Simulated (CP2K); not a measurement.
**Core excitations of N-methylpyrrole**

Aim: the absorption lines of gas-phase N-methylpyrrole (C K edge), atom by atom, and how they depend on functional, basis and the core-level correction.

Calculated with CP2K 2026.2; linear-response TDDFT with core-valence separation, all-electron GAPW.

This is a report of a sequence of runs, with most program output left out.

**1. Set-up**

Bond lengths: C1–N2 1.444 Å, N2–C3 1.369 Å, C3–C4 1.378 Å, C4–C5 1.415 Å, N2–C6 1.369 Å, C5–C6 1.378 Å, C1–H7 1.093 Å, C1–H8 1.093 Å, C1–H9 1.093 Å, C3–H10 1.082 Å, C4–H11 1.082 Å, C5–H12 1.082 Å, C6–H13 1.082 Å. Angles: C1–N2–C3 125.2°, C1–N2–C6 125.2°, C3–N2–C6 109.6°, N2–C1–H7 109.1°, N2–C1–H8 108.1°, N2–C1–H9 109.1°, H7–C1–H8 110.5°, H7–C1–H9 109.6°, H8–C1–H9 110.5°, N2–C3–C4 107.8°, N2–C3–H10 121.4°, C4–C3–H10 130.8°, C3–C4–C5 107.4°, C3–C4–H11 125.7°.

**2. Relaxing the start structure**

The start structure is a rough guess, built from the bonding pattern.

run.inp

```
&GLOBAL
  PROJECT mol
  RUN_TYPE GEO_OPT
  PRINT_LEVEL LOW
  PREFERRED_DIAG_LIBRARY SCALAPACK
&END GLOBAL
&MOTION
  &GEO_OPT
    OPTIMIZER BFGS
    MAX_ITER 60
    MAX_FORCE 6.0E-4
    MAX_DR 6.0E-3
    RMS_DR 3.0E-3
  &END GEO_OPT
&END MOTION
&FORCE_EVAL
  &DFT
    BASIS_SET_FILE_NAME BASIS_MOLOPT_UZH
    POTENTIAL_FILE_NAME POTENTIAL_UZH
    CHARGE 0
    &MGRID
      CUTOFF 320
      REL_CUTOFF 40
    &END MGRID
    &SCF
      EPS_SCF 1.0E-6
      MAX_SCF 60
    &END SCF
    &XC
      &XC_FUNCTIONAL PBE
      &END XC_FUNCTIONAL
    &END XC
  &END DFT
  &SUBSYS
    &CELL
      ABC 12 12 12
      PERIODIC XYZ
    &END CELL
    &TOPOLOGY
      &CENTER_COORDINATES
      &END CENTER_COORDINATES
    &END TOPOLOGY
    &COORD
      C     1.859400    0.016100    0.251400
      N     0.428000    0.004000    0.058000
      C    -0.353500   -1.119700    0.019400
      C    -1.657400   -0.720700   -0.180200
      C    -1.658300    0.692100   -0.265500
      C    -0.354900    1.113800   -0.115500
      H     2.146100    0.947700    0.746000
      H     2.334700   -0.057300   -0.729700
      H     2.142600   -0.833700    0.877900
      H     0.073400   -2.107300    0.135000
      H    -2.514500   -1.376900   -0.256700
      H    -2.516200    1.333300   -0.420400
      H     0.070700    2.108800   -0.119600
    &END COORD
    &KIND C
      BASIS_SET TZV2P-MOLOPT-PBE-GTH-q4
      POTENTIAL GTH-PBE-q4
    &END KIND
    &KIND N
      BASIS_SET TZV2P-MOLOPT-PBE-GTH-q5
      POTENTIAL GTH-PBE-q5
    &END KIND
    &KIND H
      BASIS_SET TZV2P-MOLOPT-PBE-GTH-q1
      POTENTIAL GTH-PBE-q1
    &END KIND
  &END SUBSYS
&END FORCE_EVAL
```

Launch:

```
$ OMP_NUM_THREADS=2 cp2k.psmp -i run.inp -o run.out
```

It took 2.9 min on 2 threads of Intel Xeon Platinum 8559C (Emerald Rapids), shared host; peak memory 0.99 GiB; 4.8 min of CPU time.

The optimisation converged. Bond lengths (Å): C1–N2 1.453, N2–C3 1.380, N2–C6 1.379, C3–C4 1.385, C4–C5 1.424, C5–C6 1.386, C–H 1.084 to 1.100.

**3. C K edge, PBEh(45%), aug-cc-pVDZ**

One atom of each bonding pattern is excited: C1 (bonded to N and 3 H), C3 (bonded to C, N and H), counted 2 times and C4 (bonded to 2 C and H), counted 2 times.

run.inp

```
&GLOBAL
  PROJECT mol
  RUN_TYPE ENERGY
  PRINT_LEVEL LOW
  PREFERRED_DIAG_LIBRARY SCALAPACK
&END GLOBAL
&FORCE_EVAL
  &DFT
    BASIS_SET_FILE_NAME EMSL_BASIS_SETS
    POTENTIAL_FILE_NAME POTENTIAL
    AUTO_BASIS RI_XAS MEDIUM
    CHARGE 0
    &MGRID
      CUTOFF 300
      REL_CUTOFF 50
      NGRIDS 5
    &END MGRID
    &QS
      METHOD GAPW
    &END QS
    &POISSON
      PERIODIC NONE
      PSOLVER WAVELET
    &END POISSON
    &SCF
      SCF_GUESS ATOMIC
      EPS_SCF 1.0E-07
      MAX_SCF 60
    &END SCF
    &XC
      &XC_FUNCTIONAL
        &HYB_GGA_XC_PBEH
          _BETA 0.45
        &END HYB_GGA_XC_PBEH
      &END XC_FUNCTIONAL
      &HF
        FRACTION 0.45
        &MEMORY
          MAX_MEMORY 6000
        &END MEMORY
      &END HF
    &END XC
    &XAS_TDP
      &DONOR_STATES
        DEFINE_EXCITED BY_INDEX
        ATOM_LIST 1 3 4
        STATE_TYPES 1s 1s 1s
        N_SEARCH 6
        LOCALIZE
      &END DONOR_STATES
      TAMM_DANCOFF T
      N_EXCITED 30
      GRID C 150 200
      &KERNEL
        RI_REGION 3
        &XC_FUNCTIONAL
          &HYB_GGA_XC_PBEH
            _BETA 0.45
          &END HYB_GGA_XC_PBEH
        &END XC_FUNCTIONAL
        &EXACT_EXCHANGE
          FRACTION 0.45
        &END EXACT_EXCHANGE
      &END KERNEL
    &END XAS_TDP
    &LOCALIZE
    &END LOCALIZE
  &END DFT
  &SUBSYS
    &CELL
      ABC 13 13 13
      PERIODIC NONE
    &END CELL
    &TOPOLOGY
      &CENTER_COORDINATES
      &END CENTER_COORDINATES
    &END TOPOLOGY
    &COORD
      C     1.866098    0.021412    0.238184
      N     0.418256    0.011461    0.112812
      C    -0.364277   -1.122579    0.042741
      C    -1.671278   -0.731971   -0.197173
      C    -1.678036    0.688897   -0.285647
      C    -0.375283    1.119622   -0.093499
      H     2.188473    0.948776    0.726556
      H     2.356636   -0.051882   -0.744052
      H     2.187866   -0.825752    0.856426
      H     0.075306   -2.105221    0.175828
      H    -2.523765   -1.396480   -0.288644
      H    -2.536401    1.329269   -0.457398
      H     0.056406    2.114448   -0.086134
    &END COORD
    &KIND C
      BASIS_SET aug-cc-pVDZ
      POTENTIAL ALL
    &END KIND
    &KIND N
      BASIS_SET aug-cc-pVDZ
      POTENTIAL ALL
    &END KIND
    &KIND H
      BASIS_SET aug-cc-pVDZ
      POTENTIAL ALL
    &END KIND
  &END SUBSYS
&END FORCE_EVAL
```

It took 91 s on 2 threads; peak memory 2.1 GiB.

201 basis functions. The leading line of an atom is its first one with 35 % of the strongest within 2.5 eV of its lowest line over the strength cut. The first lines with a strength over 0.0015, states within 0.01 eV together:

```csv
atom,energy (eV),states,"strength, one atom"
C1 (bonded to N and 3 H),284.77,1,0.0093
,285.19,1,0.0178
,285.50,1,0.0254
,285.74,1,0.0129
,286.56,1,0.0056
,286.62,1,0.0037
,286.69,1,0.0048
"C3 (bonded to C, N and H), 2 alike",282.61,1,0.0493
,284.49,1,0.0101
,285.30,1,0.0031
,285.68,1,0.0041
,285.97,1,0.0022
,286.05,1,0.0024
,286.54,1,0.0051
"C4 (bonded to 2 C and H), 2 alike",282.20,1,0.0485
,283.81,1,0.0076
,284.12,1,0.0042
,284.37,1,0.0017
,285.36,1,0.0032
,285.76,1,0.0016
,285.90,1,0.0015
```

On this uncorrected scale the thresholds (GW2X ionisation energy less its shift, from the run below) lie at C1 287.1, C3 286.3 and C4 285.3 eV; lines above them are discretised continuum.

Broadened with Gaussians of full width 0.5 eV, alike atoms added (oscillator strength per eV; rows of zeros left out):

```csv
E (eV),sum,C1,C3,C4
281.50,0.001,0.000,0.000,0.001
281.75,0.019,0.000,0.000,0.019
282.00,0.119,0.000,0.003,0.116
282.25,0.222,0.000,0.044,0.178
282.50,0.231,0.000,0.162,0.068
282.75,0.155,0.000,0.149,0.007
283.00,0.034,0.000,0.034,0.000
283.25,0.003,0.000,0.002,0.001
283.50,0.010,0.000,0.000,0.010
283.75,0.031,0.000,0.000,0.031
284.00,0.036,0.000,0.003,0.034
284.25,0.042,0.001,0.020,0.022
284.50,0.055,0.008,0.038,0.009
284.75,0.043,0.021,0.019,0.003
285.00,0.049,0.035,0.007,0.007
285.25,0.090,0.059,0.015,0.015
285.50,0.111,0.072,0.024,0.015
285.75,0.093,0.049,0.030,0.015
286.00,0.057,0.015,0.027,0.014
286.25,0.046,0.008,0.020,0.018
286.50,0.078,0.023,0.026,0.029
286.75,0.079,0.026,0.023,0.030
287.00,0.063,0.018,0.011,0.034
287.25,0.052,0.013,0.013,0.026
287.50,0.063,0.015,0.030,0.018
287.75,0.101,0.034,0.050,0.017
288.00,0.127,0.042,0.067,0.018
288.25,0.117,0.043,0.050,0.024
288.50,0.088,0.033,0.025,0.031
288.75,0.095,0.028,0.016,0.051
289.00,0.085,0.026,0.013,0.046
289.25,0.041,0.012,0.011,0.018
```

**4. GW2X correction, C K edge**

Changed: GW2X switched on. The orbitals of the earlier run with this functional and basis are copied in, so most of the SCF is skipped.

Edit run.inp of step 3 so:

```diff
@@ -25,3 +25,3 @@
     &SCF
-      SCF_GUESS ATOMIC
+      SCF_GUESS RESTART
       EPS_SCF 1.0E-07
@@ -64,2 +64,4 @@
       &END KERNEL
+      &GW2X
+      &END GW2X
     &END XAS_TDP
```

Run time: 39 s. Hardware: 2 threads; peak memory 2.2 GiB; 67 s of CPU time.

The closing ENERGY line (-247.855 Ha) differs from the SCF total energy (-249.238 Ha); it is printed after the GW2X step and isn't used here.

Against PBEh(45%) in aug-cc-pVDZ, the leading lines move by +6.38 eV (C1, to 291.15), +5.51 eV (C3, to 288.12) and +5.79 eV (C4, to 287.99).

```csv
atom,GW2X shift (eV),core ionisation energy (eV),leading line (eV),term value (eV)
C1,6.38,293.45,291.15,2.30
C3,5.51,291.79,288.12,3.67
C4,5.79,291.13,287.99,3.14
```

**5. Another basis, C K edge**

Changed: basis from aug-cc-pVDZ to pc-2.

Edit run.inp of step 3 so:

```diff
@@ -93,3 +93,3 @@
     &KIND C
-      BASIS_SET aug-cc-pVDZ
+      BASIS_SET pc-2
       POTENTIAL ALL
@@ -97,3 +97,3 @@
     &KIND N
-      BASIS_SET aug-cc-pVDZ
+      BASIS_SET pc-2
       POTENTIAL ALL
@@ -101,3 +101,3 @@
     &KIND H
-      BASIS_SET aug-cc-pVDZ
+      BASIS_SET pc-2
       POTENTIAL ALL
```

Run time: 2.3 min. Hardware: 2 threads; peak memory 3.7 GiB.

Against PBEh(45%) in aug-cc-pVDZ, the leading lines move by +0.03 eV (C1, to 284.80), -0.28 eV (C3, to 282.33) and -0.29 eV (C4, to 281.91); the strength of C1's goes from 0.0093 to 0.0162. The next line of C1 over the strength cut lies 0.27 eV higher, against 0.42.

```csv
atom,energy (eV),states,"strength, one atom"
C1 (bonded to N and 3 H),284.80,1,0.0162
,285.07,1,0.0187
,285.46,1,0.0351
,285.84,1,0.0158
"C3 (bonded to C, N and H), 2 alike",282.33,1,0.0520
,284.60,1,0.0176
,285.74,1,0.0035
,286.17,1,0.0036
"C4 (bonded to 2 C and H), 2 alike",281.91,1,0.0510
,283.88,1,0.0045
,283.97,1,0.0149
,284.80,1,0.0017
```

**6. Full TDDFT, C K edge**

Changed: the Tamm–Dancoff approximation dropped. The orbitals of the earlier run with this functional and basis are copied in, so most of the SCF is skipped.

Edit run.inp of step 3 so:

```diff
@@ -25,3 +25,3 @@
     &SCF
-      SCF_GUESS ATOMIC
+      SCF_GUESS RESTART
       EPS_SCF 1.0E-07
@@ -50,3 +50,3 @@
       &END DONOR_STATES
-      TAMM_DANCOFF T
+      TAMM_DANCOFF F
       N_EXCITED 30
```

The job ended after 37 s (2 threads; peak memory 2.1 GiB; 64 s of CPU time).

Against PBEh(45%) in aug-cc-pVDZ, the leading lines move by -0.01 eV (C1, to 284.76), 0.00 eV (C3, to 282.61) and 0.00 eV (C4, to 282.20).

**7. The C K edge level by level**

```csv
level,exact exchange (%),C1 (eV),C3 (eV),C4 (eV)
PBEh(45%),45,284.77,282.61,282.20
PBEh(45%) + GW2X,45,291.15,288.12,287.99
```

Leading lines.

**8. Summary of results**

```
C 1s ionisation energy, PBEh(45%) + GW2X  : C1 293.45, C3 291.79 and C4 291.13 eV
C K edge, leading lines, PBEh(45%) + GW2X : C1 291.15 eV, C3 288.12 eV and C4 287.99 eV
```

In words: At PBEh(45%) + GW2X the leading lines run from C4 (bonded to 2 C and H) to C1 (bonded to N and 3 H) over 3.16 eV. Lines are vertical, at one geometry, with no vibrational structure. GW2X ionisation energies and lines can be off by 1 to 2 eV either way, and a good line position may hide errors that cancel. These values hold no scalar relativity, about 0.1 eV for C 1s. Rydberg lines, and the discretised continuum above threshold, depend on the basis and the box.

[Logs are printed without paths, hosts, clocks, repeated set-up lines and the standing remarks that a program may print on its own settings, such as how far it seeks lower states.]

[Hosts, paths, dates, database ids (printed as entryN), source tags and the programs' standing remarks are cut or masked in the printed files.]
